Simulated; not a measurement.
# What other settings do to the phonons of BiP (model cell, started as NiAs type), part 2 of 2

Wanted: the effect of changed and faulty phonon settings on BiP (model cell, started as NiAs type).

DFT PBEsol, scalar-relativistic, plane waves, norm-conserving pseudopotentials.

So far. Step 2 (Modes at Γ): Before it was imposed, the acoustic sum rule was missed by 1.9e-4 eV/Å². Small misses are needed for a sound result but don't prove that mesh and cutoff are converged. The lowest optical mode is imaginary, 141.9i cm⁻¹, so the energy falls along it.

The structure was built from a prototype and need not be the compound's stable phase.

### 4. Test: Fermi-Dirac smearing 0.025 eV

The change under test: Fermi-Dirac smearing 0.025 eV. Smearing changes how the states near the Fermi level or the gap screen a displacement. Against the base run the input also has a 2×2×2 q mesh.

The input, input.yaml:

```yaml
crystal:
  lattice:
    - [3.9681428259, -2.8022e-06, 0.0]
    - [-1.9840689862, 3.4365138941, 0.0]
    - [0.0, 0.0, 7.1762173764]
  atoms:
    - { symbol: Bi, position: [0.0, 0.0, 0.0] }
    - { symbol: Bi, position: [0.0, 0.0, 0.5] }
    - { symbol: P, position: [0.3333333333, 0.6666666667, 0.25] }
    - { symbol: P, position: [0.6666666667, 0.3333333333, 0.75] }
kpoints:
  mp_grid: { grid: [12, 12, 8] }
hamiltonian:
  xc: pbesol
  pseudopotentials: { kind: nc }
scf:
  occupations: { method: fermi_dirac, width: 0.025 }
output:
  eigenvalues: true
phonons:
  method: dfpt
  qmesh: [2, 2, 2]
  temperatures: { t_max: 1000, t_step: 50 }
  qpath:
    path:
      - [[0.0, 0.0, 0.0], [0.5, 0.0, 0.0], [0.33333333, 0.33333333, 0.0], [0.0, 0.0, 0.0], [0.0, 0.0, 0.5], [0.5, 0.0, 0.5], [0.33333333, 0.33333333, 0.5], [0.0, 0.0, 0.5]]
      - [[0.5, 0.0, 0.5], [0.5, 0.0, 0.0]]
      - [[0.33333333, 0.33333333, 0.5], [0.33333333, 0.33333333, 0.0]]
    npoints: 10
```

Launch:

```bash
$ dft run input.yaml --threads 4 --pin off --max-ram 7168MiB --backend cpu --events-out ev --progress --plain --runs-dir out
```

Numbers of over 12 decimals in the logs are rounded to 6 here.

What it wrote:

```text
Warning: phonons: the dynamical matrix that this run interpolates holds no multipole term above the dipole-dipole one, and a site of this crystal is no centre of inversion, so its interpolated transverse optical and acoustic branches and sound speeds can stay off near Gamma, and the density of states and the thermodynamics with them. What a run solves at a wave vector of phonons.qpoints, Gamma apart, where the deck admits one, is free of this, and under fd what a larger phonons.supercell samples
Engine: dft, aarch64-unknown-linux-gnu
Pseudopotentials: kind: nc
Pseudopotential: Bi, nc, valence charge 15, recommended cutoff 897.975746 eV (normal), Bi.nc.paw (PseudoDojo's, or run here from an input of PseudoDojo's: the run reads no file of this project's for it)
Pseudopotential: P, nc, valence charge 5, recommended cutoff 598.650497 eV (normal), P.nc.paw (PseudoDojo's, or run here from an input of PseudoDojo's: the run reads no file of this project's for it)
Functional definition: PBEsol
  exchange = pbesol_x
  correlation = pbesol_c
Crystal: 4 atoms, lattice volume = 97.859 Å³
Basis set: ecut = 897.975746 eV, 5939 PW (Γ), exchange–correlation on 80×80×144 points (8 copies of the dense FFT grid, shifted against one another)
Bands: 24, of which v1, the nominal top of the filled ones, is band 20 counted from 1 (19 counted from 0)
Symmetry: 24 space group operations
k-points: 95 of 1152
Non-local potential: Bi, projectors of the file, l = 0: 2, l = 1: 2, l = 2: 2, l = 3: 2
Non-local potential: P, projectors of the file, l = 0: 2, l = 1: 2, l = 2: 2
Initial density: superposition of atomic densities (chi_scale 0.1, normalization cell, long waves kept (reshape's long-wave potential 0.00 eV rms))
Initial wavefunctions: pseudopotential atomic-orbital guess
Functional: x = pbesol(κ = 0.804, μ = 0.123457), c = pbesol(β = 0.046)
SCF iter   1: F=—  HF=-4821.696797 eV  |F-HF|=—  |Δ(HF+E_count)|=         —  Δρ=2.92e-2  dr2=1.72e0  ethr=3.10e-3  ⟨swp⟩=6.6  Hψ=10983  notcnv=0
preconditioner: auto → Kerker (q_TF=auto, 2.350 Å⁻¹)  [metal: Δε(μ)=0.008 eV  Ē_g=16.180 eV  σ=0.025 eV  W_gap=0.08  n_scr=22 (ndim 8)  ℏωp=23.7 eV  f_vac=0.000  D(μ)=1.30/eV (n_scr^D=2)]
SCF iter   2: F=—  HF=-4821.345575 eV  |F-HF|=—  |Δ(HF+E_count)|=   3.51e-1  Δρ=1.51e-2  dr2=4.06e-1  ethr=3.10e-3  ⟨swp⟩=2.0  Hψ=3342  notcnv=0
SCF iter   3: F=—  HF=-4821.249314 eV  |F-HF|=—  |Δ(HF+E_count)|=   9.63e-2  Δρ=2.91e-3  dr2=6.74e-3  ethr=1.01e-3  ⟨swp⟩=3.0  Hψ=3511  notcnv=0
SCF iter   4: F=—  HF=-4821.250302 eV  |F-HF|=—  |Δ(HF+E_count)|=   9.88e-4  Δρ=4.50e-4  dr2=2.40e-4  ethr=1.68e-5  ⟨swp⟩=2.3  Hψ=3815  notcnv=0
SCF iter   5: F=—  HF=-4821.250394 eV  |F-HF|=—  |Δ(HF+E_count)|=   9.14e-5  Δρ=1.32e-4  dr2=1.96e-5  ethr=6.00e-7  ⟨swp⟩=2.6  Hψ=4038  notcnv=0
SCF iter   6: F=—  HF=-4821.250385 eV  |F-HF|=—  |Δ(HF+E_count)|=   8.35e-6  Δρ=2.67e-5  dr2=1.14e-6  ethr=4.90e-8  ⟨swp⟩=2.2  Hψ=3266  notcnv=0
SCF iter   7: F=—  HF=-4821.250502 eV  |F-HF|=—  |Δ(HF+E_count)|=   1.17e-4  Δρ=6.12e-6  dr2=5.00e-8  ethr=2.84e-9  ⟨swp⟩=2.0  Hψ=3227  notcnv=0
SCF iter   8: F=—  HF=-4821.250502 eV  |F-HF|=—  |Δ(HF+E_count)|=   9.70e-9  Δρ=1.58e-6  dr2=3.22e-9  ethr=1.25e-10  ⟨swp⟩=2.5  Hψ=4029  notcnv=0
SCF iter   9: F=—  HF=-4821.250502 eV  |F-HF|=—  |Δ(HF+E_count)|=  7.12e-10  Δρ=3.52e-7  dr2=9.84e-11  ethr=8.05e-12  ⟨swp⟩=2.8  Hψ=4164  notcnv=0
SCF iter  10: F=-4821.250502 eV  HF=-4821.250502 eV  |F-HF|=0.00e0  |Δ(HF+E_count)|=  1.46e-11  Δρ=9.17e-8  dr2=5.49e-12  ethr=1.00e-12  ⟨swp⟩=7.1  Hψ=12912  notcnv=0
the search or the solves at the SCF's close seem to have found levels that the self-consistency loop had missed (the run counts 2). By its estimate they hold under 1e-12 electrons; where the run keeps them, the occupations were computed again with them
SCF 1 converged in 10 iterations: F = -4821.250502 eV  dr2 = 5.49e-12
[...]
eigensolver tolerance schedule: the retry pair's looser diagonalisation over-reported the residual by 471206.78 of it (diagonalisation noise at an unbounded share of the residual, at the tolerance the schedule requests for it); recorded, not acted on — ethr = c·dr2/N_el stays at c = 1.0e-1
[...]
SCF 2 converged in 4 iterations: F = -4821.250502 eV  dr2 = 2.53e-13
phonons: the bands overlap, so this run is a metal and interpolates without the dipole-dipole term. If the crystal is really an insulator or semiconductor, its LO-TO splitting is missing
NSCF: frozen V_eff on 95 k-points
WARN: eigensolver did not converge in 15 slots of this pass, the one above among them; of largest residual over every band (k=75): 1 band(s) unlocked (lowest unlocked band 23, counted from 0; max residual 3.12e-3 eV among the unlocked bands, 3.12e-3 eV over every band); of lowest unlocked band (k=5): band 23
NSCF: frozen V_eff on 580 k-points
DFPT response loops at q = (0, 0, 0) (fractional): preconditioner auto → Kerker (q_TF=auto, 2.350 Å⁻¹) (partly filled bands, converged f_vac=0.000); β = 1.00, the filter's whole step (`scf.mixing.beta` (0.50) is not read by the response loops under this deck's `scf.mixing.preconditioner`; to damp them name `kerker` or `kerker_dos`, under which they read `scf.mixing.beta`, and type it under 1.00, their step now; both keys bind the ground state too); Broyden in place of MSR1
the response loops of the zone centre start from zero, take more passes and end by a threshold: the memory limit or budget leaves too little room for the subspace of the ground state's own states beside the solves, or none could be made (phonons.method)
NSCF: frozen V_eff on 1160 k-points
DFPT response loops at q = (0, 0, -0.5) (fractional): mixed as the last ones told, above
phonons.qmesh, q = [0.0000, 0.0000, -0.5000]: its response loops start from zero, take more passes and end by a threshold: the memory limit or budget leaves too little room for the subspace of the ground state's own states beside the solves, or none could be made (phonons.method)
NSCF: frozen V_eff on 1160 k-points
DFPT response loops at q = (0, -0.5, 0) (fractional): mixed as the last ones told, above
phonons.qmesh, q = [0.0000, -0.5000, 0.0000]: its response loops start from zero, take more passes and end by a threshold: the memory limit or budget leaves too little room for the subspace of the ground state's own states beside the solves, or none could be made (phonons.method)
```

Run time: 12 min. Hardware: 4 threads of Arm Neoverse V2, shared host; peak memory 5.9 GiB.

The run was cut off at the time limit after its SCF cycle had converged; no result of it is taken.

### 5. Test: SCF threshold 1e-07 eV

The change under test: SCF threshold 1e-07 eV. Left out, the threshold of a response run is 1e-10 eV or tighter, since second derivatives need a tighter ground state than energies do; the typed value is looser. Against the base run the input also has a 2×2×2 q mesh.

Edit input.yaml of step 4 so:

```diff
@@ -16,3 +16,4 @@
 scf:
-  occupations: { method: fermi_dirac, width: 0.025 }
+  occupations: { method: methfessel_paxton, width: 0.2 }
+  convergence: { dr2_threshold: 1.0e-07 }
 output:
```

What it wrote:

```text
Warning: phonons: the dynamical matrix that this run interpolates holds no multipole term above the dipole-dipole one, and a site of this crystal is no centre of inversion, so its interpolated transverse optical and acoustic branches and sound speeds can stay off near Gamma, and the density of states and the thermodynamics with them. What a run solves at a wave vector of phonons.qpoints, Gamma apart, where the deck admits one, is free of this, and under fd what a larger phonons.supercell samples
Engine: dft, aarch64-unknown-linux-gnu
Pseudopotentials: kind: nc
Pseudopotential: Bi, nc, valence charge 15, recommended cutoff 897.975746 eV (normal), Bi.nc.paw (PseudoDojo's, or run here from an input of PseudoDojo's: the run reads no file of this project's for it)
Pseudopotential: P, nc, valence charge 5, recommended cutoff 598.650497 eV (normal), P.nc.paw (PseudoDojo's, or run here from an input of PseudoDojo's: the run reads no file of this project's for it)
Functional definition: PBEsol
  exchange = pbesol_x
  correlation = pbesol_c
Crystal: 4 atoms, lattice volume = 97.859 Å³
Basis set: ecut = 897.975746 eV, 5939 PW (Γ), exchange–correlation on 80×80×144 points (8 copies of the dense FFT grid, shifted against one another)
Bands: 24, of which v1, the nominal top of the filled ones, is band 20 counted from 1 (19 counted from 0)
Symmetry: 24 space group operations
k-points: 95 of 1152
Non-local potential: Bi, projectors of the file, l = 0: 2, l = 1: 2, l = 2: 2, l = 3: 2
Non-local potential: P, projectors of the file, l = 0: 2, l = 1: 2, l = 2: 2
Initial density: superposition of atomic densities (chi_scale 0.1, normalization cell, long waves kept (reshape's long-wave potential 0.00 eV rms))
Initial wavefunctions: pseudopotential atomic-orbital guess
Functional: x = pbesol(κ = 0.804, μ = 0.123457), c = pbesol(β = 0.046)
SCF iter   1: F=—  HF=-4821.697070 eV  |F-HF|=—  |Δ(HF+E_count)|=         —  Δρ=2.92e-2  dr2=1.72e0  ethr=3.10e-3  ⟨swp⟩=6.3  Hψ=10327  notcnv=0
preconditioner: auto → Kerker (q_TF=auto, 2.350 Å⁻¹)  [metal: Δε(μ)=0.093 eV  Ē_g=16.174 eV  σ=0.200 eV  W_gap=0.35  n_scr=22 (ndim 8)  ℏωp=23.7 eV  f_vac=0.000  D(μ)=0.90/eV (n_scr^D=2)]
SCF iter   2: F=—  HF=-4821.344660 eV  |F-HF|=—  |Δ(HF+E_count)|=   3.52e-1  S|Δr|=    0.00e0  Δρ=1.51e-2  dr2=4.06e-1  ethr=3.10e-3  ⟨swp⟩=1.5  Hψ=3149  notcnv=0
SCF iter   3: F=—  HF=-4821.248634 eV  |F-HF|=—  |Δ(HF+E_count)|=   9.60e-2  S|Δr|=    0.00e0  Δρ=2.90e-3  dr2=6.67e-3  ethr=1.02e-3  ⟨swp⟩=2.0  Hψ=3155  notcnv=0
SCF iter   4: F=—  HF=-4821.249576 eV  |F-HF|=—  |Δ(HF+E_count)|=   9.41e-4  S|Δr|=    0.00e0  Δρ=4.84e-4  dr2=2.67e-4  ethr=1.67e-5  ⟨swp⟩=2.9  Hψ=4375  notcnv=0
SCF iter   5: F=—  HF=-4821.249629 eV  |F-HF|=—  |Δ(HF+E_count)|=   5.38e-5  S|Δr|=    0.00e0  Δρ=1.72e-4  dr2=2.24e-5  ethr=6.68e-7  ⟨swp⟩=2.9  Hψ=4248  notcnv=0
SCF iter   6: F=—  HF=-4821.249745 eV  |F-HF|=—  |Δ(HF+E_count)|=   1.16e-4  S|Δr|=    0.00e0  Δρ=4.18e-5  dr2=2.85e-6  ethr=5.61e-8  ⟨swp⟩=2.0  Hψ=4198  notcnv=0
SCF iter   7: F=-4821.249745 eV  HF=-4821.249745 eV  |F-HF|=1.41e-9  |Δ(HF+E_count)|=   1.68e-7  S|Δr|=    0.00e0  Δρ=7.66e-6  dr2=7.49e-8  ethr=2.50e-10  ⟨swp⟩=10.6  Hψ=20845  notcnv=0
SCF 1 converged in 7 iterations: F = -4821.249745 eV  dr2 = 7.49e-8
[...]
SCF 2 converged in 2 iterations: F = -4821.249745 eV  dr2 = 3.94e-8
phonons: the bands overlap, so this run is a metal and interpolates without the dipole-dipole term. If the crystal is really an insulator or semiconductor, its LO-TO splitting is missing
NSCF: frozen V_eff on 95 k-points
WARN: eigensolver did not converge in 15 slots of this pass, the one above among them; of largest residual over every band (k=75): 1 band(s) unlocked (lowest unlocked band 23, counted from 0; max residual 3.11e-3 eV among the unlocked bands, 3.11e-3 eV over every band); of lowest unlocked band (k=5): band 23
NSCF: frozen V_eff on 580 k-points
DFPT response loops at q = (0, 0, 0) (fractional): preconditioner auto → Kerker (q_TF=auto, 2.350 Å⁻¹) (partly filled bands, converged f_vac=0.000); β = 1.00, the filter's whole step (`scf.mixing.beta` (0.50) is not read by the response loops under this deck's `scf.mixing.preconditioner`; to damp them name `kerker` or `kerker_dos`, under which they read `scf.mixing.beta`, and type it under 1.00, their step now; both keys bind the ground state too); Broyden in place of MSR1
the response loops of the zone centre start from zero, take more passes and end by a threshold: the memory limit or budget leaves too little room for the subspace of the ground state's own states beside the solves, or none could be made (phonons.method)
NSCF: frozen V_eff on 1160 k-points
DFPT response loops at q = (0, 0, -0.5) (fractional): mixed as the last ones told, above
phonons.qmesh, q = [0.0000, 0.0000, -0.5000]: its response loops start from zero, take more passes and end by a threshold: the memory limit or budget leaves too little room for the subspace of the ground state's own states beside the solves, or none could be made (phonons.method)
```

It took 9.7 min on 4 threads; peak memory 5.9 GiB.

The run was cut off at the time limit after its SCF cycle had converged; no result of it is taken.

### 6. Summary of results

```
highest optical mode at the zone centre (no LO-TO term), base : 250 cm⁻¹
lowest optical zone-centre mode, base                         : -142 cm⁻¹
```

With a larger cell the run was stopped at its time limit after 707 s, which says nothing on the setting. With Fermi-Dirac smearing 0.025 eV the run was stopped at its time limit after 707 s, which says nothing on the setting. With SCF threshold 1e-07 eV the run was stopped at its time limit after 585 s, which says nothing on the setting. The base run itself has imaginary modes: it ran to its end, but the structure is not a minimum. With no gap, or one that is small against the smearing, the frequencies hang on the k mesh and the smearing, most of all near Kohn anomalies. Spin-orbit coupling is left out, which can matter for the heavy elements here. The starting cell was built on a prototype and not taken from a measurement, so the phase need not exist. These are harmonic frequencies at zero temperature: anharmonic shifts, linewidths and thermal expansion are left out.

[Logs are printed without paths, hosts, clocks, repeated set-up lines and the standing remarks that a program may print on its own settings, such as how far it seeks lower states.]

[Hosts, paths, dates, database ids (printed as entryN), source tags and the programs' standing remarks are cut or masked in the printed files.]
